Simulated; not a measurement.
Consider MnO2 (1T sheet).

The cell holds 3 atoms: 1 Mn and 2 O. Its edges and angles: a = 2.735 Å, b = 2.735 Å, c = 28.557 Å, α = 90.0°, β = 90.0°, γ = 120.0°. Vacuum lies along c.

```
Mn O
1.0
     0.00000   -1.93378    1.93378
     1.93378    0.00000   -1.93378
    16.48761   16.48761   16.48761
Mn O
1 2
Direct
  0.00000 0.00000 0.32179
  0.33333 0.66667 0.35670
  0.66667 0.33333 0.28687
```

The structure was relaxed with PBEsol. The structure was generated from a model, not taken from a measurement. The runs that relaxed it are not among those shown. The program's search for lower electronic states was switched off, so nothing shows that the state found is the lowest. PAW set soft_2, made with PBE.

A constrained-RPA run (non-magnetic PBEsol; Mn t2g + anion p, bands v8 to c1, 6×6×1 mesh, medium accuracy) builds 9 functions on bands 8.2 eV wide, with 15.0 electrons in the window. The bare on-site interaction is 22.3 eV and the bare J 0.84 eV.

Q: What U and J survive the screening?

On the Mn t2g shell, U = 6.28 eV (28 % of the bare value), U′ = 4.95 eV, J = 0.66 eV.

The parent state is non-magnetic and the interaction static (zero frequency); U depends on the window and the orbitals, so it belongs to this model alone. A window that holds the anion p bands defines a model with explicit ligands; its U belongs to that model and is not the U of DFT+U.

Run time: 4.2 min on 4 threads of Arm Neoverse V1, shared host (SCF and constrained RPA, PBEsol, MnO2, 3 atoms, k-mesh 12×12×1, cutoff 420 eV, screening k-mesh 6×6×1).

[Paths, hosts, dates, memory and timing lines, banners, echoed tables and standing remarks are left out of the program output.]

[Logs are printed without paths, hosts, clocks, repeated set-up lines and the standing remarks that a program may print on its own settings, such as how far it seeks lower states.]

[Runs of the session that timed out or met a known fault of the program may be left out.]

[Hosts, paths, dates, database ids (printed as entryN), source tags and the programs' standing remarks are cut or masked in the printed files.]
